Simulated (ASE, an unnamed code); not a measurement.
**Twisted Ti2CO2 MXene bilayer, 38.21° (70 atoms): cost and accuracy of settings**

Aim: see how far forces, energy and gap of twisted Ti2CO2 MXene bilayer, 38.21° (70 atoms) move when the settings change, and what each change costs. A setting counts as converged where the r.m.s. difference of forces stays under 1 % of the r.m.s. force.

Main program and level: unnamed code; Kohn-Sham DFT, PBE+D3(BJ), PAW (set soft_2), plane waves.

**1. The structure**

The cell holds 70 atoms: 14 C, 28 Ti and 28 O. Its edges and angles: a = 8.017 Å, b = 8.017 Å, c = 27.780 Å, α = 90.0°, β = 90.0°, γ = 120.0°. It derives from Ti2CO2 (Ti2CO2 MXene). Ti2CO2 MXene (a = 3.03 Å) under Ti2CO2 MXene (a = 3.03 Å), bilayer, commensurate cell of 7 unit cells a layer, twist 38.21 deg; facing planes 2.9 Å apart; 16 Å of vacuum; layers as built, displaced by a Gaussian of 0.01 Å. Regions: layer 1, 35 atoms (7 C, 14 Ti and 14 O); layer 2, 35 atoms (7 C, 14 Ti and 14 O). Vacuum lies along c.

What the set-up can't give: The main run has no spin polarisation, so moments on Ti can't form in it, and no Hubbard term.

**2. Plane-wave single point**

This run is the reference for what follows, at a cutoff of 420 eV.

input.yaml reads:

```yaml
crystal:
  lattice:
    - [8.0166, 0.0, 0.0]
    - [-4.0083, 6.94258, 0.0]
    - [0.0, 0.0, 27.78]
  atoms:
    - { symbol: C, position: [0.99922, 0.99773, 0.36831] }
    - { symbol: Ti, position: [0.1906, 0.23842, 0.41491] }
    - { symbol: Ti, position: [0.23746, 0.04549, 0.32033] }
    - { symbol: O, position: [0.23593, 0.04607, 0.44708] }
    - { symbol: O, position: [0.19203, 0.23751, 0.28871] }
    - { symbol: C, position: [0.14208, 0.42658, 0.36797] }
    - { symbol: Ti, position: [0.33215, 0.66558, 0.41491] }
    - { symbol: Ti, position: [0.37989, 0.47608, 0.32018] }
    - { symbol: O, position: [0.37939, 0.47604, 0.44726] }
    - { symbol: O, position: [0.33602, 0.66896, 0.28837] }
    - { symbol: C, position: [0.28682, 0.85731, 0.36744] }
    - { symbol: Ti, position: [0.47846, 0.0988, 0.41494] }
    - { symbol: Ti, position: [0.524, 0.90205, 0.32098] }
    - { symbol: O, position: [0.52385, 0.90234, 0.44758] }
    - { symbol: O, position: [0.47773, 0.09593, 0.28834] }
    - { symbol: C, position: [0.43009, 0.28576, 0.36791] }
    - { symbol: Ti, position: [0.61988, 0.52455, 0.41457] }
    - { symbol: Ti, position: [0.66604, 0.33406, 0.32113] }
    - { symbol: O, position: [0.6684, 0.3367, 0.44781] }
    - { symbol: O, position: [0.61923, 0.52256, 0.28799] }
    - { symbol: C, position: [0.5725, 0.71328, 0.36832] }
    - { symbol: Ti, position: [0.76407, 0.95362, 0.41453] }
    - { symbol: Ti, position: [0.81032, 0.76099, 0.32016] }
    - { symbol: O, position: [0.81168, 0.76066, 0.44784] }
    - { symbol: O, position: [0.7623, 0.95639, 0.28823] }
    - { symbol: C, position: [0.71376, 0.14207, 0.36795] }
    - { symbol: Ti, position: [0.90259, 0.3776, 0.41521] }
    - { symbol: Ti, position: [0.95157, 0.19062, 0.32129] }
    - { symbol: O, position: [0.95161, 0.187, 0.44816] }
    - { symbol: O, position: [0.90448, 0.37904, 0.28803] }
    - { symbol: C, position: [0.8554, 0.57168, 0.36749] }
    - { symbol: Ti, position: [0.04613, 0.80961, 0.41491] }
    - { symbol: Ti, position: [0.09412, 0.61823, 0.32085] }
    - { symbol: O, position: [0.09557, 0.6204, 0.44786] }
    - { symbol: O, position: [0.04906, 0.81, 0.28783] }
    - { symbol: C, position: [0.06942, 0.20178, 0.63256] }
    - { symbol: Ti, position: [0.83044, 0.01219, 0.67844] }
    - { symbol: Ti, position: [0.87805, 0.25243, 0.58486] }
    - { symbol: O, position: [0.8774, 0.24955, 0.71196] }
    - { symbol: O, position: [0.83124, 0.01284, 0.55189] }
    - { symbol: C, position: [0.92163, 0.48424, 0.63183] }
    - { symbol: Ti, position: [0.6833, 0.29633, 0.67913] }
    - { symbol: Ti, position: [0.73707, 0.53685, 0.5851] }
    - { symbol: O, position: [0.73504, 0.53611, 0.71207] }
    - { symbol: O, position: [0.68915, 0.29518, 0.55168] }
    - { symbol: C, position: [0.63847, 0.05976, 0.63136] }
    - { symbol: Ti, position: [0.40382, 0.86874, 0.67944] }
    - { symbol: Ti, position: [0.45361, 0.1083, 0.58584] }
    - { symbol: O, position: [0.44904, 0.10953, 0.71176] }
    - { symbol: O, position: [0.40134, 0.8708, 0.55248] }
    - { symbol: C, position: [0.78322, 0.77353, 0.63162] }
    - { symbol: Ti, position: [0.54439, 0.58219, 0.67939] }
    - { symbol: Ti, position: [0.59132, 0.81901, 0.58501] }
    - { symbol: O, position: [0.59183, 0.8203, 0.7117] }
    - { symbol: O, position: [0.54464, 0.58326, 0.55276] }
    - { symbol: C, position: [0.49562, 0.34069, 0.63171] }
    - { symbol: Ti, position: [0.25922, 0.15251, 0.67987] }
    - { symbol: Ti, position: [0.30328, 0.39124, 0.58518] }
    - { symbol: O, position: [0.30402, 0.38891, 0.71192] }
    - { symbol: O, position: [0.25993, 0.15498, 0.55252] }
    - { symbol: C, position: [0.21298, 0.91583, 0.63176] }
    - { symbol: Ti, position: [0.96992, 0.72415, 0.67966] }
    - { symbol: Ti, position: [0.02096, 0.96479, 0.58457] }
    - { symbol: O, position: [0.02174, 0.96439, 0.71195] }
    - { symbol: O, position: [0.97461, 0.72694, 0.55205] }
    - { symbol: C, position: [0.35292, 0.63043, 0.63281] }
    - { symbol: Ti, position: [0.11326, 0.43658, 0.67927] }
    - { symbol: Ti, position: [0.165, 0.6763, 0.58519] }
    - { symbol: O, position: [0.16126, 0.67706, 0.7119] }
    - { symbol: O, position: [0.11572, 0.43948, 0.55207] }
kpoints:
  mp_grid: { grid: [2, 2, 1] }
hamiltonian:
  xc: pbe
  dispersion: d3bj
scf:
  occupations: { method: gaussian, width: 0.025 }
output:
  forces: true
  populations: true
  dos:
    method: { smearing: { sigma: 0.1 } }
    de: 0.1
    projected:
      site_lists:
        C: [C]
        O: [O]
        Ti: [Ti]
        layer_1: [0, 1, 2, 3, 4, 5, 6, 7, 8, 9, 10, 11, 12, 13, 14, 15, 16, 17, 18, 19, 20, 21, 22, 23, 24, 25, 26, 27, 28, 29, 30, 31, 32, 33, 34]
        layer_2: [35, 36, 37, 38, 39, 40, 41, 42, 43, 44, 45, 46, 47, 48, 49, 50, 51, 52, 53, 54, 55, 56, 57, 58, 59, 60, 61, 62, 63, 64, 65, 66, 67, 68, 69]
  eigenvalues: true
  bader: true
  write_density: true
  write_potential: true
  volumetric_format: npy
  elf: true
```

Launch:

```sh
> dft run input.yaml --threads 4 --pin off --max-ram 8192MiB --backend cpu --events-out ev --progress --plain --runs-dir out
```

Numbers of over 12 decimals in the logs are rounded to 6 here.

Log:

```text
Engine: dft, aarch64-unknown-linux-gnu
Pseudopotentials: kind: paw
Pseudopotential: C, paw, valence charge 4, recommended cutoff 420 eV (normal), C.paw
Pseudopotential: Ti, paw, valence charge 12, recommended cutoff 420 eV (normal), Ti.paw
Pseudopotential: O, paw, valence charge 6, recommended cutoff 420 eV (normal), O.paw
Functional definition: PBE
  parameter kappa = 0.804
  parameter beta = 0.066725
  exchange = pbe_x(kappa = kappa, mu = beta*pi^2/3)
  correlation = pbe_c(beta = beta)
Crystal: 70 atoms, lattice volume = 1546.121 Å³
Basis set: ecut = 420 eV, 30387 PW (Γ), exchange–correlation on 108×108×384 points (8 copies of the dense FFT grid, shifted against one another)
Bands: 350, of which v1, the nominal top of the filled ones, is band 280 counted from 1 (279 counted from 0)
Symmetry: 1 space group operations
Space group: P1 (ITA 1), of the structure as read, at distance tolerance 1.2e-4 Å
k-points: 4
Non-local potential: C, projectors of the file, l = 0: 2, l = 1: 2, l = 2: 1
Non-local potential: Ti, projectors of the file, l = 0: 3, l = 1: 2, l = 2: 3, l = 3: 1
Non-local potential: O, projectors of the file, l = 0: 2, l = 1: 2, l = 2: 1
PAW form: soft (Blöchl's): semilocal exchange-correlation on the pseudo side does not see the compensation charge
PAW one-centre angular grid: C, 110 points (default); XC on 64 Gauss nodes
PAW one-centre angular grid: Ti, 590 points (default); XC on 64 Gauss nodes
PAW one-centre angular grid: O, 110 points (default); XC on 64 Gauss nodes
Initial density: superposition of atomic densities (neutral atoms: chi_scale 0, normalization atom), corrected by the library's trained network
Initial wavefunctions: pseudopotential atomic-orbital guess
Functional: x = pbe(κ = 0.804, μ = 0.219515), c = pbe(β = 0.066725)
SCF iter   1: F=—  HF=-89483.310174 eV  |F-HF|=—  |Δ(HF+E_count)|=         —  Δρ=5.36e-3  dr2=6.67e-1  ethr=1.77e-3  ⟨swp⟩=6.2  Hψ=5682  notcnv=0  defer=120
preconditioner: auto → Resta (q_TF=auto, 2.303 Å⁻¹)  ε∞=5.0  [insulator: Δε(μ)=0.325 eV  Ē_g=8.658 eV  σ=0.025 eV  W_gap=1.00  n_scr=302 (ndim 8)  ℏωp=17.3 eV  f_vac=0.506  D(μ)=0.00/eV (n_scr^D=0)  ε∞_Penn≈5.0  vacuum switching on, ρ_ref=5.4e-3 e/Å³]
SCF iter   2: F=—  HF=-89483.218870 eV  |F-HF|=—  |Δ(HF+E_count)|=   9.13e-2  Δρ=3.38e-3  dr2=2.49e-1  ethr=1.19e-4  ⟨swp⟩=3.0  Hψ=2229  notcnv=0  defer=242
SCF iter   3: F=—  HF=-89483.192743 eV  |F-HF|=—  |Δ(HF+E_count)|=   2.61e-2  Δρ=1.57e-3  dr2=8.47e-2  ethr=4.44e-5  ⟨swp⟩=2.0  Hψ=1718  notcnv=0  defer=242
SCF iter   4: F=—  HF=-89483.192475 eV  |F-HF|=—  |Δ(HF+E_count)|=   2.68e-4  Δρ=1.25e-3  dr2=5.90e-2  ethr=1.51e-5  ⟨swp⟩=3.0  Hψ=1720  notcnv=0  defer=242
SCF iter   5: F=—  HF=-89483.188259 eV  |F-HF|=—  |Δ(HF+E_count)|=   4.22e-3  Δρ=3.32e-4  dr2=3.29e-3  ethr=1.05e-5  ⟨swp⟩=2.0  Hψ=1756  notcnv=0  defer=242
SCF iter   6: F=—  HF=-89483.187533 eV  |F-HF|=—  |Δ(HF+E_count)|=   7.26e-4  Δρ=2.69e-4  dr2=2.11e-3  ethr=5.87e-7  ⟨swp⟩=3.0  Hψ=1848  notcnv=0  defer=242
SCF iter   7: F=—  HF=-89483.187044 eV  |F-HF|=—  |Δ(HF+E_count)|=   4.89e-4  Δρ=9.17e-5  dr2=1.57e-4  ethr=3.76e-7  ⟨swp⟩=2.0  Hψ=1653  notcnv=0  defer=242
SCF iter   8: F=—  HF=-89483.186973 eV  |F-HF|=—  |Δ(HF+E_count)|=   7.14e-5  Δρ=4.36e-5  dr2=4.85e-5  ethr=2.80e-8  ⟨swp⟩=3.5  Hψ=2925  notcnv=0  defer=242
SCF iter   9: F=—  HF=-89483.188502 eV  |F-HF|=—  |Δ(HF+E_count)|=   1.53e-3  Δρ=2.74e-5  dr2=2.15e-5  ethr=8.65e-9  ⟨swp⟩=2.0  Hψ=1955  notcnv=0  defer=242
SCF iter  10: F=—  HF=-89483.188498 eV  |F-HF|=—  |Δ(HF+E_count)|=   3.60e-6  Δρ=9.92e-6  dr2=2.53e-6  ethr=3.84e-9  ⟨swp⟩=2.0  Hψ=1699  notcnv=0  defer=242
SCF iter  11: F=—  HF=-89483.188499 eV  |F-HF|=—  |Δ(HF+E_count)|=   8.37e-7  Δρ=5.78e-6  dr2=1.07e-6  ethr=4.52e-10  ⟨swp⟩=2.5  Hψ=1701  notcnv=0  defer=242
SCF iter  12: F=—  HF=-89483.188499 eV  |F-HF|=—  |Δ(HF+E_count)|=   1.14e-7  Δρ=2.69e-6  dr2=1.25e-7  ethr=1.91e-10  ⟨swp⟩=3.0  Hψ=1691  notcnv=0  defer=242
SCF iter  13: F=-89483.188499 eV  HF=-89483.188499 eV  |F-HF|=3.92e-8  |Δ(HF+E_count)|=   1.25e-7  Δρ=1.66e-6  dr2=8.51e-8  ethr=1.79e-11  ⟨swp⟩=19.8  Hψ=11551  notcnv=0
SCF 1 converged in 13 iterations: F = -89483.188499 eV  dr2 = 8.51e-8
  greatest PAW one-centre occupation: 0.999 electrons in one spin orbital (limit 2), on the Ti atom at site 56 (counted from 0), in its partial waves of l = 0
WARN: The output density's exchange-correlation potential varies sharply where the density is thin. Do not read a vacuum level from v_tot or v_xc, or from such a field of the output density. On a cell that repeats whose density bears no net charge and no dipole along the vacuum's axis use v_es (v_loc + v_h of the components); [...]
SCF converged after 13 iterations
Free energy (F): -89483.188499 eV
Harris-Foulkes:  -89483.188499 eV  (|F-HF|=3.92e-8)
Internal energy: -89483.188499 eV  (E = F + TS)
E sigma→0 (E₀):  -89483.188499 eV
Fermi energy:    2.904979 eV
--- Per-component energies (eV) ---
  E_band       = -9706.843811
  E_kinetic    = 13780.184936
  E_local      = -630902.475707  (includes V_loc(G=0)·N_el)
  E_nonlocal   = 1826.353384
  E_hartree    = 309151.859070
  E_xc         = -5506.565492
  E_vxc        = -6936.209230  (∫ρ·V_xc dr)
  E_paw        = -35082.965811  (= ΣΔE_a)
  E_vpaw       = -5778.607315  (= ΣTr[D̂ρ^β])
  E_aug_tail   = 0.073288  (compensation charges beyond the density's cutoff)
  E_ewald      = 257268.252562
  E_disp       = -17.904729  (pairwise vdW)
  E_smearing   = -0.000000  (= −TS)
  E_closure    = 0.000000  (closes the sum)
  Σ components = -89483.188499   (vs F -89483.188499, Δ=0.00e0)
--- Forces (eV/Å), atoms counted from 1 ---
  atom   1  C     -0.01782553     0.12350792    -0.32631903
  atom   2  Ti     0.07401812    -0.07892608    -0.05374646
  atom   3  Ti     0.27946864     0.12262132     0.34425467
  atom   4  O      0.21009217     0.13690764     0.02672906
  atom   5  O     -0.13917678     0.03761055    -0.12691829
  atom   6  C     -0.06856284     0.12512980    -0.08678179
  atom   7  Ti    -0.05848335     0.29873540     0.08573714
  atom   8  Ti     0.12629397    -0.06979684     0.40041447
  atom   9  O      0.10104375    -0.08113853     0.02843152
  atom  10  O     -0.04832733    -0.28895481    -0.12519755
  atom  11  C     -0.06434249    -0.09316741     0.07881814
  atom  12  Ti    -0.07416761    -0.50904062    -0.07767047
  atom  13  Ti    -0.20833777     0.27820284     0.22535860
  atom  14  O     -0.08139203     0.19992584    -0.18861863
[...]
atom  69  O      0.05924062     0.05053429    -0.12083343
  atom  70  O      0.09118015     0.01811788     0.06097454
  max |Σ_I F_I| component: 6.03e-5 eV/Å
--- Band table (eV) ---
  k-point 0: bands = ["-55.0068", "-54.9760", "-54.9669", "-54.9584", [... 334 levels ...], "5.1622", "5.1898", "5.2169", "5.2261", "5.2360", "5.2377", "5.2445", "5.2494", "5.2594", "5.2726", "5.2799", "5.2896"]
[...]
--- Löwdin populations: 70 sites ---
  site symbol       q [e]
     0      C      4.9093
     1     Ti     10.8718
     2     Ti     10.8620
[...]
69      O      6.6003
  spilling = 0.003500 (of n_electrons = 560.000000)
--- Bader charges: 70 sites ---
  site symbol  charge [e]  shift [e]
     0      C     -1.7169     0.0008
     1     Ti      1.9874     0.0013
     2     Ti      1.9927     0.0014
[...]
69      O     -1.1283     0.0018
  estimated error of the sums over rays = 7.9e-4 e
```

Wall time 6.1 min (4 threads of Arm Neoverse V1, shared host); peak memory 5.6 GiB.

The program notes that it cut back its work space to fit the memory limit and the exchange-correlation potential is rough where the density is thin.

Read from the output:

* free energy: -89483.1885 eV
* free energy per atom: -1278.3313 eV/atom
* SCF cycles: 13
* r.m.s. force component: 0.1991 eV/Å
* longest force: 0.6897 eV/Å
* Fermi energy: 2.905 eV
* gap (highest filled to lowest empty level): 0.2705 eV
* potential in mid-vacuum, over the Fermi level: 5.596 eV
* potential 4.5 Å over the upper face: 5.591 eV
* potential 4.5 Å under the lower face: 5.601 eV
* spilling of the projection: 0.0035

The r.m.s. force component of 0.20 eV/Å sets the scale for the differences below.

**3. Functional RPBE+D3(BJ)**

This functional strengthens the gradient correction of exchange, which tends to weaken binding against PBE. Besides, the parameters of the dispersion term change with the functional.

This step: Kohn-Sham DFT, RPBE+D3(BJ), PAW (set soft_2), plane waves (unnamed code).

input.yaml: that of step 2 with these lines changed.

```diff
@@ -10,3 +10,3 @@
 hamiltonian:
-  xc: pbe
+  xc: rpbe
   dispersion: d3bj
@@ -18,3 +18,3 @@
   dos:
-    method: { smearing: { sigma: 0.1 } }
+    method: { smearing: { sigma: 0.15 } }
     de: 0.1
@@ -28,6 +28 @@
   eigenvalues: true
-  bader: true
-  write_density: true
-  write_potential: true
-  volumetric_format: npy
-  elf: true
```

Log:

```text
[...]
Crystal: 70 atoms, lattice volume = 1546.121 Å³
Basis set: ecut = 420 eV, 30387 PW (Γ), exchange–correlation on 108×108×384 points (8 copies of the dense FFT grid, shifted against one another)
Bands: 350, of which v1, the nominal top of the filled ones, is band 280 counted from 1 (279 counted from 0)
Symmetry: 1 space group operations
[...]
k-points: 4
[...]
SCF iter   1: F=—  HF=-89751.940915 eV  |F-HF|=—  |Δ(HF+E_count)|=         —  Δρ=6.17e-3  dr2=8.29e-1  ethr=1.77e-3  ⟨swp⟩=6.2  Hψ=5675  notcnv=0  defer=118
[...]
SCF iter  12: F=—  HF=-89751.818867 eV  |F-HF|=—  |Δ(HF+E_count)|=   7.86e-8  Δρ=2.14e-6  dr2=1.17e-7  ethr=1.18e-10  ⟨swp⟩=2.0  Hψ=1671  notcnv=0  defer=242
SCF iter  13: F=-89751.818867 eV  HF=-89751.818867 eV  |F-HF|=1.05e-8  |Δ(HF+E_count)|=   5.14e-8  Δρ=1.26e-6  dr2=4.28e-8  ethr=1.79e-11  ⟨swp⟩=14.5  Hψ=6648  notcnv=0
SCF 1 converged in 13 iterations: F = -89751.818867 eV  dr2 = 4.28e-8
[...]
SCF converged after 13 iterations
Free energy (F): -89751.818867 eV
[...]
Internal energy: -89751.818867 eV  (E = F + TS)
E sigma→0 (E₀):  -89751.818867 eV
Fermi energy:    3.060857 eV
[...]
Σ components = -89751.818867   (vs F -89751.818867, Δ=0.00e0)
--- Forces (eV/Å), atoms counted from 1 ---
  atom   1  C     -0.01837766     0.12723214    -0.34044037
  atom   2  Ti     0.07249157    -0.08429678    -1.39165212
  atom   3  Ti     0.27691811     0.13743312     1.76668838
  atom   4  O      0.21304150     0.13649386     0.08837598
[...]
atom  70  O      0.09112056     0.01728062    -0.01234012
  max |Σ_I F_I| component: 1.45e-4 eV/Å
--- Band table (eV) ---
[...]
--- Löwdin populations: 70 sites ---
  site symbol       q [e]
     0      C      4.9172
     1     Ti     10.8593
     2     Ti     10.8496
[...]
69      O      6.6085
  spilling = 0.003511 (of n_electrons = 560.000000)
```

Elapsed: 1.9 min, on 4 threads; peak memory 5.6 GiB; 7.7 min of CPU time.

Forces differ from the reference by 502 meV/Å r.m.s., 252 % of their size; the gap by +0.025 eV.

**4. Cutoff 250 eV**

A lower cutoff means fewer plane waves; the question is what that does to the forces. It goes from 420 to 250 eV.

This step: Kohn-Sham DFT, PBE+D3(BJ), PAW (set soft_2), plane waves (unnamed code).

input.yaml: that of step 3 with these lines changed.

```diff
@@ -10,3 +10,3 @@
 hamiltonian:
-  xc: rpbe
+  xc: pbe
   dispersion: d3bj
@@ -18,3 +18,3 @@
   dos:
-    method: { smearing: { sigma: 0.15 } }
+    method: { smearing: { sigma: 0.08 } }
     de: 0.1
@@ -28 +28,3 @@
   eigenvalues: true
+basis:
+  ecutwfc: "250 eV"
```

Log:

```text
Warning: basis.ecutwfc = 250 eV is below the records' recommended 420 eV, and the density's cutoff is lower with it unless basis.ecutrho_ratio is high enough to keep the records' density cutoff: compare with a run at a higher cutoff
[...]
Crystal: 70 atoms, lattice volume = 1546.121 Å³
Basis set: ecut = 250 eV, 13961 PW (Γ), exchange–correlation on 90×90×288 points (8 copies of the dense FFT grid, shifted against one another)
Bands: 350, of which v1, the nominal top of the filled ones, is band 280 counted from 1 (279 counted from 0)
Symmetry: 1 space group operations
[...]
k-points: 4
[...]
SCF iter   1: F=—  HF=-89399.642815 eV  |F-HF|=—  |Δ(HF+E_count)|=         —  Δρ=3.46e-2  dr2=6.34e0  ethr=1.77e-3  ⟨swp⟩=6.2  Hψ=5651  notcnv=0  defer=114
[...]
SCF iter  14: F=-89397.437277 eV  HF=-89397.437277 eV  |F-HF|=1.81e-8  |Δ(HF+E_count)|=   3.66e-8  Δρ=1.02e-6  dr2=2.98e-8  ethr=1.79e-11  ⟨swp⟩=12.0  Hψ=7418  notcnv=0
SCF 1 converged in 14 iterations: F = -89397.437277 eV  dr2 = 2.98e-8
[...]
SCF converged after 14 iterations
Free energy (F): -89397.437277 eV
[...]
Internal energy: -89397.437277 eV  (E = F + TS)
E sigma→0 (E₀):  -89397.437277 eV
Fermi energy:    2.895762 eV
[...]
--- Forces (eV/Å), atoms counted from 1 ---
  atom   1  C     -0.03495924     0.07770615    -0.25361060
  atom   2  Ti     0.05134938    -0.06859327     0.51221873
  atom   3  Ti     0.30435698     0.09232373    -0.26000456
  atom   4  O      0.19879819     0.13301026    -0.57310532
  atom   5  O     -0.13163511     0.04234879     0.48921072
  atom   6  C     -0.05686890     0.08842458    -0.08288758
  atom   7  Ti    -0.06921169     0.29946320     0.66203250
  atom   8  Ti     0.11309371    -0.07453209    -0.21028137
  atom   9  O      0.07856880    -0.09062104    -0.58109146
  atom  10  O     -0.03085880    -0.30472760     0.49594936
  atom  11  C     -0.04478036    -0.10154345     0.02664300
  atom  12  Ti    -0.06441085    -0.44290854     0.44380086
  atom  13  Ti    -0.20518760     0.26890131    -0.32073412
  atom  14  O     -0.06971389     0.18328669    -0.80194025
[...]
atom  69  O      0.03943753     0.04404442    -0.75341527
  atom  70  O      0.09858035     0.00809406     0.70778589
  max |Σ_I F_I| component: 1.07e-5 eV/Å
--- Band table (eV) ---
[...]
--- Löwdin populations: 70 sites ---
  site symbol       q [e]
     0      C      4.8889
     1     Ti     10.8798
     2     Ti     10.8694
[...]
69      O      6.6108
  spilling = 0.003064 (of n_electrons = 560.000000)
```

Elapsed: 64 s, on 4 threads; peak memory 4.6 GiB; 4.2 min of CPU time.

The program notes that the cutoff lies under the one recommended for these potentials.

Forces differ from the reference by 307 meV/Å r.m.s., 154 % of their size, far over a tolerance of 1 %; the energy by +1225 meV/atom and the gap by -0.038 eV. The setting is coarser than the default on purpose.

(Continued in part 2 of 3.)

[Logs are printed without paths, hosts, clocks, repeated set-up lines and the standing remarks that a program may print on its own settings, such as how far it seeks lower states.]

[Hosts, paths, dates, database ids (printed as entryN), source tags and the programs' standing remarks are cut or masked in the printed files.]
